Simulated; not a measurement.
# Simulated STM of Au(111)-c(4x2)-Na surface alloy, part 3 of 3

What would an STM show on Au(111)-c(4x2)-Na surface alloy at several biases?

Plane-wave DFT, PBE, built-in PAW (the session's first sound run).

So far, work function, upper face (eV): step 2 (relaxing the slab) 3.68; step 3 (images and spectra) 3.66.

## (4) The same run with other settings

Level of this step: plane-wave DFT, PBE, built-in PAW; Tersoff-Hamann images.

A run with a changed input: it repeats the earlier run that gave the images with kpoints.mp_grid.grid from [10, 12, 1] to [3, 3, 1]; its output block differs too.

input.yaml reads:

```yaml
crystal:
  lattice:
    - [5.7699913345, 0.0, 0.0]
    - [0.0, 4.9969590753, 0.0]
    - [0.0, 0.0, 24.8467672949]
  atoms:
    - { symbol: Au, position: [0.0, 0.0, 0.3420968168] }
    - { symbol: Au, position: [0.25, 0.5, 0.3420968168] }
    - { symbol: Au, position: [0.5, 0.0, 0.3420968168] }
    - { symbol: Au, position: [0.75, 0.5, 0.3420968168] }
    - { symbol: Au, position: [0.0, 0.66666667, 0.4369014677] }
    - { symbol: Au, position: [0.25, 0.16666667, 0.4369014677] }
    - { symbol: Au, position: [0.5, 0.66666667, 0.4369014677] }
    - { symbol: Au, position: [0.75, 0.16666667, 0.4369014677] }
    - { symbol: Au, position: [-0.0031431151, 0.3357491079, 0.535943062] }
    - { symbol: Au, position: [0.25, 0.8310687455, 0.5340379024] }
    - { symbol: Au, position: [0.5031431151, 0.3357491079, 0.535943062] }
    - { symbol: Au, position: [0.75, 0.8320873399, 0.5377810544] }
    - { symbol: Au, position: [0.0007508915, 0.0051748178, 0.633140636] }
    - { symbol: Au, position: [0.25, 0.5057880533, 0.6338224247] }
    - { symbol: Au, position: [0.4992491085, 0.0051748178, 0.633140636] }
    - { symbol: Na, position: [0.75, 0.5048031423, 0.6735501201] }
kpoints:
  mp_grid: { grid: [3, 3, 1] }
hamiltonian:
  xc: pbe
scf:
  occupations: { method: fermi_dirac, width: 0.05 }
  convergence: { dr2_threshold: 1.0e-09 }
  n_extra_bands: 31
efield:
  axis: 3
  dipole_correction: true
  ramp_position: 0.97
  ramp_width: 0.06
output:
  band_densities: [{ e_range: [-0.4, 0] }, { e_range: [0, 0.4] }]
  write_potential: true
  write_density: true
  volumetric_format: npy
```

Run with:

```
$ dft run input.yaml --threads 4 --pin off --max-ram 12288MiB --backend cpu --events-out ev --progress --plain --runs-dir out
```

Numbers of over 12 decimals in the logs are rounded to 6 here.

Log:

```text
[...]
Crystal: 16 atoms, lattice volume = 716.392 Å³
Basis set: ecut = 420 eV, 14029 PW (Γ)
Bands: 178, of which v1, the nominal top of the filled ones, is band 147 counted from 1 (146 counted from 0)
Symmetry: 2 space group operations
[...]
k-points: 4 of 9 (time reversal used)
[...]
SCF iter   1: F=—  HF=-198724.664792 eV  |F-HF|=—  |Δ(HF+E_count)|=         —  Δρ=2.91e-3  dr2=7.88e-1  ethr=1.77e-3  p=0.157 e·Å  D=3.96e-2 V/Å  ΔV_dip=-0.98 eV  dr2_dipole=1.31e-1  V_vac-E_F(+/−)=3.59/4.57 eV  ⟨swp⟩=6.5  Hψ=2774  notcnv=0  defer=64
[...]
SCF iter  13: F=-198724.636763 eV  HF=-198724.636763 eV  |F-HF|=9.31e-10  |Δ(HF+E_count)|=   1.78e-9  Δρ=2.00e-7  dr2=9.50e-10  ethr=1.00e-12  p=0.233 e·Å  D=5.89e-2 V/Å  ΔV_dip=-1.46 eV  dr2_dipole=1.10e-11  V_vac-E_F(+/−)=3.70/5.17 eV  ⟨swp⟩=15.8  Hψ=3031  notcnv=0
SCF 1 converged in 13 iterations: F = -198724.636763 eV  dr2 = 9.50e-10
[...]
SCF converged after 13 iterations
Free energy (F): -198724.636763 eV
[...]
Internal energy: -198724.537877 eV  (E = F + TS)
E sigma→0 (E₀):  -198724.587320 eV
Entropy (-TS):   -0.098886 eV (-6.180 meV/atom)
Fermi energy:    4.715033 eV
Dipole field:    D = 0.058861 V/Å  (p = 0.233035 e·Å, saw-weighted, corrected)
Work function:   Φ+ = 3.7032 eV   Φ− = 5.1658 eV
[...]
--- Band table (eV) ---
  k-point 0: bands = [... 143 lower, 4.5497, 4.7006, 4.7164, 4.7526, 5.0448, 5.3952, 5.7438, 6.0394, ... 27 higher]
  k-point 1: bands = [... 143 lower, 3.0362, 4.0410, 4.3831, 4.7159, 4.7300, 5.3255, 5.3910, 6.0095, ... 27 higher]
  k-point 2: bands = [... 143 lower, 2.8175, 3.7255, 4.1999, 5.5505, 6.1159, 6.2935, 6.5427, 6.9889, ... 27 higher]
  k-point 3: bands = [... 143 lower, 3.1527, 3.4227, 3.7066, 4.0675, 4.6471, 4.8049, 4.9265, 5.4608, ... 27 higher]
--- Band densities, each state counted as filled ---
  window                                       electrons  max residual (eV)  cut levels
  e_range: [-0.4, 0]                            2.222222             3.7e-6           0
  e_range: [0, 0.4]                             2.888889             2.6e-5           0
```

It took 22 s on 4 threads of Arm Neoverse V2, shared host; peak memory 2.3 GiB; 77 s of CPU time.

```
                                    quantity  this run  earlier run  difference
              work function, upper face (eV)     3.703        3.657       0.046
              work function, lower face (eV)     5.166        5.156      0.0099
               dipole along the normal (e·Å)    0.2330       0.2388     -0.0058
              decay constant at -0.4 V (Å⁻¹)    0.9753        1.060      -0.084
corrugation at -0.4 V, setpoint from 3 Å (Å)    0.1561       0.1653     -0.0093
              decay constant at +0.4 V (Å⁻¹)     1.048       0.9741       0.074
corrugation at +0.4 V, setpoint from 3 Å (Å)    0.2511       0.1714       0.080
```

What moves beyond 0.01 in its unit (for the dipole 0.5 % and 5e-5 e·Å, for corrugations under 0.1 Å a tenth of their size): decay constant at -0.4 V (-0.0843 Å⁻¹), corrugation at +0.4 V, setpoint from 3 Å (+0.0797 Å), decay constant at +0.4 V (+0.0742 Å⁻¹), dipole along the normal (-0.00579 e·Å) and work function, upper face (+0.0462 eV).

The change shows in the results, which are not taken further.

## (5) A changed input

An input spoilt on purpose, to show how the run answers: it repeats the earlier run that gave the images with efield.ramp_width from 0.06 to 0.9, and scf.max_iter set to 80; its output block differs too.

Edit input.yaml of step 4 so:

```diff
@@ -23,3 +23,3 @@
 kpoints:
-  mp_grid: { grid: [3, 3, 1] }
+  mp_grid: { grid: [10, 12, 1] }
 hamiltonian:
@@ -30,2 +30,3 @@
   n_extra_bands: 31
+  max_iter: 80
 efield:
@@ -34,3 +35,3 @@
   ramp_position: 0.97
-  ramp_width: 0.06
+  ramp_width: 0.9
 output:
```

Log:

```text
scf.n_extra_bands = 31 over 147 filled bands (N_el = 294.0): the run solves 178 bands
Engine: dft, aarch64-unknown-linux-gnu
Pseudopotentials: kind: paw
Pseudopotential: Au, paw, valence charge 19, recommended cutoff 420 eV (normal), Au.paw
Pseudopotential: Na, paw, valence charge 9, recommended cutoff 420 eV (normal), Na.paw
Functional definition: PBE
  parameter kappa = 0.804
  parameter beta = 0.066725
  exchange = pbe_x(kappa = kappa, mu = beta*pi^2/3)
  correlation = pbe_c(beta = beta)
Crystal: 16 atoms, lattice volume = 716.392 Å³
Basis set: ecut = 420 eV, 14029 PW (Γ)
Bands: 178, of which v1, the nominal top of the filled ones, is band 147 counted from 1 (146 counted from 0)
Symmetry: 2 space group operations
Space group: Pm (ITA 6), of the structure as read, at distance tolerance 8.9e-5 Å
k-points: 42 of 120 (time reversal used)
Non-local potential: Au, projectors of the file, l = 0: 3, l = 1: 2, l = 2: 2, l = 3: 1
Non-local potential: Na, projectors of the file, l = 0: 3, l = 1: 2, l = 2: 1
PAW form: soft (Blöchl's): semilocal exchange-correlation on the pseudo side does not see the compensation charge
PAW one-centre angular grid: Au, 590 points (default); XC on 64 Gauss nodes
PAW one-centre angular grid: Na, 110 points (default); XC on 64 Gauss nodes
Initial density: superposition of atomic densities (neutral atoms: chi_scale 0, normalization atom), corrected by the library's trained network
Initial wavefunctions: pseudopotential atomic-orbital guess
Functional: x = pbe(κ = 0.804, μ = 0.219515), c = pbe(β = 0.066725)
Error: efield: ion 0 (Au) at fractional coordinate 0.3421 along the field axis lies inside the sawtooth ramp with 2 of the planes that the density is read on at each end, [0.9589, 0.8811] — the ramp must sit in vacuum (an ion there feels the fictitious reversed slope); set or move the ramp (efield.ramp_position / ramp_width) or move the geometry
```

Wall time 0.55 s (4 threads); peak memory 2.3 GiB.

The input was rejected at the start.

The program's message: “Error: efield: ion 0 (Au) at fractional coordinate 0.3421 along the field axis lies inside the sawtooth ramp with 2 of the planes that the density is read on at each end, [0.9589, 0.8811] — the ramp m …”

The fault put into the input: a ramp so wide that it reaches the atoms.

## (6) Results

```yaml
work_function: 3.66 eV
filled_states_sample_bias_minus_0p05_v_setpoint_the_mean_density_at_3_a: corrugation 1.3 Å, highest 1.5 Å off the nearest upper atom (Au)
filled_states_sample_bias_minus_0p05_v_setpoint_the_mean_density_at_4p5_a: corrugation 1.4 Å, highest 1.5 Å off the nearest upper atom (Au)
filled_states_sample_bias_minus_0p4_v_setpoint_the_mean_density_at_3_a: corrugation 0.17 Å, highest 1.4 Å off the nearest upper atom (Au)
filled_states_sample_bias_minus_0p4_v_setpoint_the_mean_density_at_4p5_a: corrugation 0.085 Å, highest 1.4 Å off the nearest upper atom (Au)
filled_states_sample_bias_minus_1p2_v_setpoint_the_mean_density_at_3_a: corrugation 0.13 Å, highest 1.4 Å off the nearest upper atom (Au)
filled_states_sample_bias_minus_1p2_v_setpoint_the_mean_density_at_4p5_a: corrugation 0.070 Å, highest 1.4 Å off the nearest upper atom (Au)
empty_states_sample_bias_plus_0p05_v_setpoint_the_mean_density_at_3_a: corrugation 0.19 Å, highest 1.6 Å off the nearest upper atom (Na)
empty_states_sample_bias_plus_0p05_v_setpoint_the_mean_density_at_4p5_a: corrugation 0.097 Å, highest 1.6 Å off the nearest upper atom (Na)
empty_states_sample_bias_plus_0p4_v_setpoint_the_mean_density_at_3_a: corrugation 0.17 Å, highest 1.4 Å off the nearest upper atom (Au)
empty_states_sample_bias_plus_0p4_v_setpoint_the_mean_density_at_4p5_a: corrugation 0.091 Å, highest 1.4 Å off the nearest upper atom (Au)
empty_states_sample_bias_plus_1p2_v_setpoint_the_mean_density_at_3_a: corrugation 0.23 Å, highest 1.5 Å off the nearest upper atom (Au)
empty_states_sample_bias_plus_1p2_v_setpoint_the_mean_density_at_4p5_a: corrugation 0.12 Å, highest over Na
```

**Reading.** The bright spots lie over a site between the upper atoms in the filled states and over a site between the upper atoms or, by bias and height, over Na in the empty states, with corrugations from 0.070 to 1.4 Å. Between 3 and 5 Å the density falls as exp(−2κz) with κ from 0.92 to 1.09 Å⁻¹, so the current drops by a factor of 6.3 to 8.8 per ångström. Windows of 0.1 eV or less hold few states of the mesh, so their images are sensitive to sampling. The Tersoff-Hamann model takes an s-wave tip and leaves out forces between tip and sample. The in-plane cell was held at the value typed in, not relaxed. Spin-orbit coupling is left out, which matters for the bands of elements this heavy.

[Logs are printed without paths, hosts, clocks, repeated set-up lines and the standing remarks that a program may print on its own settings, such as how far it seeks lower states.]

[Hosts, paths, dates, database ids (printed as entryN), source tags and the programs' standing remarks are cut or masked in the printed files.]
